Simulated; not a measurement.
**One crystal, many levels of theory: Ga6AsP5 (zincblende [001] superlattice)**

Aim: the gap of Ga6AsP5 (zincblende [001] superlattice) at several levels of theory on one structure, with the time that each takes.

Main program and level: unnamed code; density functionals, hybrids and G0W0, plane waves, PAW.

Most raw output is cut from this account.

## Step 1: Starting point

The cell holds 12 atoms: 6 Ga, 1 As and 5 P. Its edges and angles: a = 3.874 Å, b = 3.874 Å, c = 16.404 Å, α = 90.0°, β = 90.0°, γ = 90.0°. It derives from GaAs. Regions: GaAs, 2 atoms (1 Ga and 1 As); GaP, 10 atoms (5 Ga and 5 P). The structure's axis is c.

The structure was relaxed with PBEsol. The runs that relaxed it are not among those shown.

The logs state that the PAW files were generated under PBE.

## Step 2: PBEsol on the 6×6×2 mesh

Levels along a band path and on the mesh show where this functional puts the band edges.

This step: DFT, PBEsol, plane waves, PAW; PAW set soft_1.

File input.yaml:

```yaml
crystal:
  lattice:
    - [3.8743988236, 0.0, 0.0]
    - [0.0, 3.8743988236, 0.0]
    - [0.0, 0.0, 16.4043047053]
  atoms:
    - { symbol: Ga, position: [0.0, 0.0, 0.0412541376] }
    - { symbol: As, position: [0.5, 0.0, 0.1296876506] }
    - { symbol: Ga, position: [0.5, 0.5, 0.2181211637] }
    - { symbol: P, position: [0.0, 0.5, 0.300410162] }
    - { symbol: Ga, position: [0.0, 0.0, 0.3828148675] }
    - { symbol: P, position: [0.5, 0.0, 0.4651022242] }
    - { symbol: Ga, position: [0.5, 0.5, 0.5473946758] }
    - { symbol: P, position: [0.0, 0.5, 0.6296876506] }
    - { symbol: Ga, position: [0.0, 0.0, 0.7119806254] }
    - { symbol: P, position: [0.5, 0.0, 0.794273077] }
    - { symbol: Ga, position: [0.5, 0.5, 0.8765604337] }
    - { symbol: P, position: [0.0, 0.5, 0.9589651392] }
kpoints:
  mp_grid: { grid: [6, 6, 2] }
  band_path:
    path:
      - [[0.0, 0.0, 0.0], [0.0, 0.5, 0.0], [0.5, 0.5, 0.0], [0.0, 0.0, 0.0], [0.0, 0.0, 0.5], [0.0, 0.5, 0.5], [0.5, 0.5, 0.5], [0.0, 0.0, 0.5]]
      - [[0.0, 0.5, 0.0], [0.0, 0.5, 0.5]]
      - [[0.5, 0.5, 0.0], [0.5, 0.5, 0.5]]
    npoints: 10
hamiltonian:
  xc: pbesol
  pseudopotentials: { kind: paw, paw: { folder: soft_1 }, xc_functional: pbe }
scf:
  occupations: { method: fermi_dirac, width: 0.02 }
  n_extra_bands: 8
output:
  eigenvalues: true
  write_density: true
  write_potential: true
  elf: true
  volumetric_format: npy
```

Started as:

```bash
$ dft run input.yaml --threads 2 --pin off --max-ram 73728MiB --backend cuda --events-out ev --progress --plain --runs-dir out --devices 1 --max-vram 13GiB
```

Run time: 16 s. Hardware: 1 × NVIDIA H100 80GB HBM3 (shared by 6 runs) with 2 threads of AMD EPYC 7R13 (Zen 3), shared host; peak memory 1.1 GiB; 6.5 s of CPU time.

This step gave:

```
filled bands         : 59
gap                  : 1.358 eV
valence top at       : Γ
conduction bottom at : M
least direct gap     : 1.395 eV
```

Over mesh and path the gap is 1.358 eV, from k = Γ to k = (0.500, 0.500, 0.000). The least direct gap found is 1.395 eV, at k = Γ.

## Step 3: PBEsol+SOC on the 6×6×2 mesh

This run has two-component orbitals with spin-orbit coupling.

This step: DFT, PBEsol with spin-orbit coupling, plane waves, PAW; PAW set soft_1.

Edit input.yaml of step 2 so:

```diff
@@ -22,17 +22,19 @@
     path:
-      - [[0.0, 0.0, 0.0], [0.0, 0.5, 0.0], [0.5, 0.5, 0.0], [0.0, 0.0, 0.0], [0.0, 0.0, 0.5], [0.0, 0.5, 0.5], [0.5, 0.5, 0.5], [0.0, 0.0, 0.5]]
-      - [[0.0, 0.5, 0.0], [0.0, 0.5, 0.5]]
-      - [[0.5, 0.5, 0.0], [0.5, 0.5, 0.5]]
-    npoints: 10
+      - [0.0, 0.0, 0.0]
+      - [0.0, 0.5, 0.0]
+      - [0.5, 0.5, 0.0]
+      - [0.0, 0.0, 0.5]
+      - [0.0, 0.5, 0.5]
+      - [0.5, 0.5, 0.5]
+    npoints: 1
 hamiltonian:
   xc: pbesol
-  pseudopotentials: { kind: paw, paw: { folder: soft_1 }, xc_functional: pbe }
+  pseudopotentials: { kind: paw_fr, paw: { folder: soft_1 }, xc_functional: pbe }
 scf:
-  occupations: { method: fermi_dirac, width: 0.02 }
-  n_extra_bands: 8
+  occupations: { method: fixed }
+  n_extra_bands: 16
+magnetization:
+  noncollinear: true
+  spin_orbit: true
 output:
   eigenvalues: true
-  write_density: true
-  write_potential: true
-  elf: true
-  volumetric_format: npy
```

Run time: 10 s. Hardware: 1 × NVIDIA H100 80GB HBM3 (shared by 6 runs) with 2 threads; peak memory 1.2 GiB.

Numbers from this step:

```
gap                  : 1.307 eV
valence top at       : Γ
conduction bottom at : M
least direct gap     : 1.344 eV
```

Over mesh and listed points the gap is 1.307 eV, from k = Γ to k = (0.500, 0.500, 0.000). The least direct gap found is 1.344 eV, at k = Γ. PBEsol+SOC against PBEsol: 1.307 − 1.358 = −0.051 eV, with the same mesh, set of files (read in its fully relativistic form for the spin-orbit run) and cutoff, and both edges at the same k points. The spin-orbit run sees mesh and listed points alone, so its gap is an upper bound: the coupling can move an edge off these points, the more so as this crystal has no centre of inversion, and the change over the zone, its sign included where it is small, is not known.

## Step 4: HSE06 on the 4×4×2 mesh

HSE06 mixes in a quarter of exact exchange at short range.

This step: DFT, HSE06, plane waves, PAW; PAW set soft_1.

Edit input.yaml of step 3 so:

```diff
@@ -19,3 +19,3 @@
 kpoints:
-  mp_grid: { grid: [6, 6, 2] }
+  mp_grid: { grid: [4, 4, 2] }
   band_path:
@@ -30,10 +30,7 @@
 hamiltonian:
-  xc: pbesol
-  pseudopotentials: { kind: paw_fr, paw: { folder: soft_1 }, xc_functional: pbe }
+  xc: hse06
+  pseudopotentials: { kind: paw, paw: { folder: soft_1 } }
 scf:
   occupations: { method: fixed }
-  n_extra_bands: 16
-magnetization:
-  noncollinear: true
-  spin_orbit: true
+  n_extra_bands: 8
 output:
```

The job ended after 50 s (1 × NVIDIA H100 80GB HBM3 (shared by 6 runs) with 2 threads; peak memory 1.9 GiB).

This step gave:

- gap: 2.120 eV
- valence top at: Γ
- conduction bottom at: M
- least direct gap: 2.173 eV
- exact-exchange fraction: 0.25

Over mesh and listed points the gap is 2.120 eV, from k = Γ to k = (0.500, 0.500, 0.000). The least direct gap found is 2.173 eV, at k = Γ. HSE06 against PBEsol: 2.120 − 1.358 = +0.762 eV. The runs also differ in mesh (6×6×2 and 4×4×2), so how much of this comes from the functional alone is not known. The program's warnings for this run: metallic iterate.

## Step 5: G0W0@PBEsol, 4×4×2 mesh, 1027 empty bands, screening to 150 eV, PAW set soft_1 files

G0W0 replaces the xc potential by a self-energy built once from the orbitals of the start. Levels are corrected in the window of bands that the input names, at points of the mesh.

This step: G0W0 on PBEsol, plane waves, PAW; PAW set soft_1.

Edit input.yaml of step 4 so:

```diff
@@ -20,18 +20,12 @@
   mp_grid: { grid: [4, 4, 2] }
-  band_path:
-    path:
-      - [0.0, 0.0, 0.0]
-      - [0.0, 0.5, 0.0]
-      - [0.5, 0.5, 0.0]
-      - [0.0, 0.0, 0.5]
-      - [0.0, 0.5, 0.5]
-      - [0.5, 0.5, 0.5]
-    npoints: 1
 hamiltonian:
-  xc: hse06
-  pseudopotentials: { kind: paw, paw: { folder: soft_1 } }
+  xc: pbesol
+  pseudopotentials: { kind: paw, paw: { folder: soft_1 }, xc_functional: pbe }
 scf:
   occupations: { method: fixed }
-  n_extra_bands: 8
-output:
-  eigenvalues: true
+gw:
+  n_empty_bands: 1027
+  ecut_chi: 150.0
+  qp_bands: [v4, c4]
+  qp_kpoints: band_edges
+  screening: { model: contour_deformation }
```

It took 98 s on 1 × NVIDIA H100 80GB HBM3 (shared by 6 runs) with 2 threads; peak memory 4.3 GiB.

Numbers from this step:

```
bands summed                                    : 1086
RPA ε∞ on this mesh (eigenvalues)               : 11.62, 15.06, 15.06
plane waves in the screening matrix             : 1029
G0W0 gap over the corrected points              : 1.969 eV
k of the valence top                            : 0, 0, 0
k of the conduction bottom                      : -0.5, -0.5, 0
starting gap on the mesh                        : 1.347 eV
Z at the valence top                            : 0.7669
Z at the conduction bottom                      : 0.7932
least direct G0W0 gap over the corrected points : 2.026 eV
```

Over 8 of 12 irreducible mesh points the G0W0 gap is 1.969 eV, from k = Γ to k = (-0.500, -0.500, 0.000). The PBEsol gap of this run on the mesh is 1.347 eV. The two states that bound the G0W0 gap lie that far apart at the start, so the correction of the gap is 1.969 − 1.347 = +0.622 eV.

## Step 6: All levels together

Each gap is the least one over the points named; times are wall times on shared hosts, not benchmarks. A G0W0 time includes the run's own self-consistent start. Runs with listed points see these and the mesh alone, so an edge that moves elsewhere is missed. Rows marked * are further runs, not shown as steps, whose inputs differ from the G0W0 step on the same start in the columns given; solver thresholds can differ too. Symmetry makes (0.500, 0.500, 0.000) and (-0.500, -0.500, 0.000) one point.

```csv
level,mesh,"files, cutoff","bands summed, screening",points,gap (eV),valence top,conduction bottom,least direct gap (eV),time
PBEsol,6×6×2,"soft_1 PAW, 420 eV",-,mesh and path,1.358,Γ,"(0.500, 0.500, 0.000)",1.395,16 s
PBEsol+SOC,6×6×2,"soft_1 PAW, 420 eV",-,mesh and listed points,1.307,Γ,"(0.500, 0.500, 0.000)",1.344,10 s
HSE06,4×4×2,"soft_1 PAW, 420 eV",-,mesh and listed points,2.120,Γ,"(0.500, 0.500, 0.000)",2.173,50 s
G0W0@PBEsol*,4×4×2,"soft_1 PAW, 420 eV","318, 60 eV",8 of 12 irreducible mesh points,1.766,Γ,"(-0.500, -0.500, 0.000)",1.829,25 s
G0W0@PBEsol,4×4×2,"soft_1 PAW, 420 eV","1086, 150 eV",8 of 12 irreducible mesh points,1.969,Γ,"(-0.500, -0.500, 0.000)",2.026,98 s
```

## Step 7: Summary of results

```
PBEsol, over mesh and path                                            : 1.358 eV
PBEsol+SOC, over mesh and listed points                               : 1.307 eV
HSE06, over mesh and listed points                                    : 2.120 eV
G0W0@PBEsol (1086 bands, 4×4×2), over 8 of 12 irreducible mesh points : 1.969 eV
known limits                                                          : finite bands, screening cutoff and k mesh; no spin-orbit coupling in G0W0; d shells not analysed
```

The rows run from 1.307 eV (PBEsol+SOC) to 2.120 eV (HSE06). They differ in mesh, bands and screening cutoff of G0W0 and the points over which the gap was sought as well as in level, so only pairs that share these are like for like. PBEsol+SOC against PBEsol: 1.307 − 1.358 = −0.051 eV, with the same mesh, set of files (read in its fully relativistic form for the spin-orbit run) and cutoff, and both edges at the same k points. The spin-orbit run sees mesh and listed points alone, so its gap is an upper bound: the coupling can move an edge off these points, the more so as this crystal has no centre of inversion, and the change over the zone, its sign included where it is small, is not known. G0W0@PBEsol (1086 bands, 4×4×2) moves the gap of its own start on the mesh by 1.969 − 1.347 = +0.622 eV, between the same two levels. Both edges that PBEsol shows over mesh and path lie at k points where levels were corrected. Levels at other points were not corrected, so a lower G0W0 gap elsewhere in the zone is not ruled out. What spin-orbit coupling does to the G0W0 levels was not computed, so no sum with the G0W0 gap is formed. For G0W0@PBEsol: from 318 bands and 60 eV to 1086 bands and 150 eV the gap moves by 1.969 − 1.766 = +0.203 eV; bands and screening cutoff rise together, so their parts are not told apart. Two runs can't test a law of convergence, so the limit is not known. The G0W0 runs are scalar-relativistic. One-shot GW is known to converge slowly in bands for compounds with shallow d shells. The cell holds Ga; the filling of the d shell and its place against the gap were not analysed here. No pair of G0W0 runs that differ in the mesh alone is shown (4×4×2 is a supercell whose nearest images lie 15 Å apart), so the error from the mesh is not known here. G0W0 is shown with one set of atomic data (soft_1 PAW), so the error from the files is not known here.

[Paths, hosts, dates, memory and timing lines, banners, echoed tables and standing remarks are left out of the program output.]

[Logs are printed without paths, hosts, clocks, repeated set-up lines and the standing remarks that a program may print on its own settings, such as how far it seeks lower states.]

[Runs of the session that timed out or met a known fault of the program may be left out.]

[Cells called generated may have been cut or substituted from an entry of the Crystallography Open Database or the Materials Project.]

[Hosts, paths, dates, database ids (printed as entryN), source tags and the programs' standing remarks are cut or masked in the printed files.]

[Where an RPA ε∞ is given, it is that of the G0W0 mesh and is not shown converged in it. Names of k-points follow the symmetry that the program found, which can be lower than the space group named. Band edges on a path are those of the sampled points; other points can move an edge, and change direct to indirect where valleys lie close.]

[Hybrid gaps are those of their k-mesh and are not shown converged in it.]
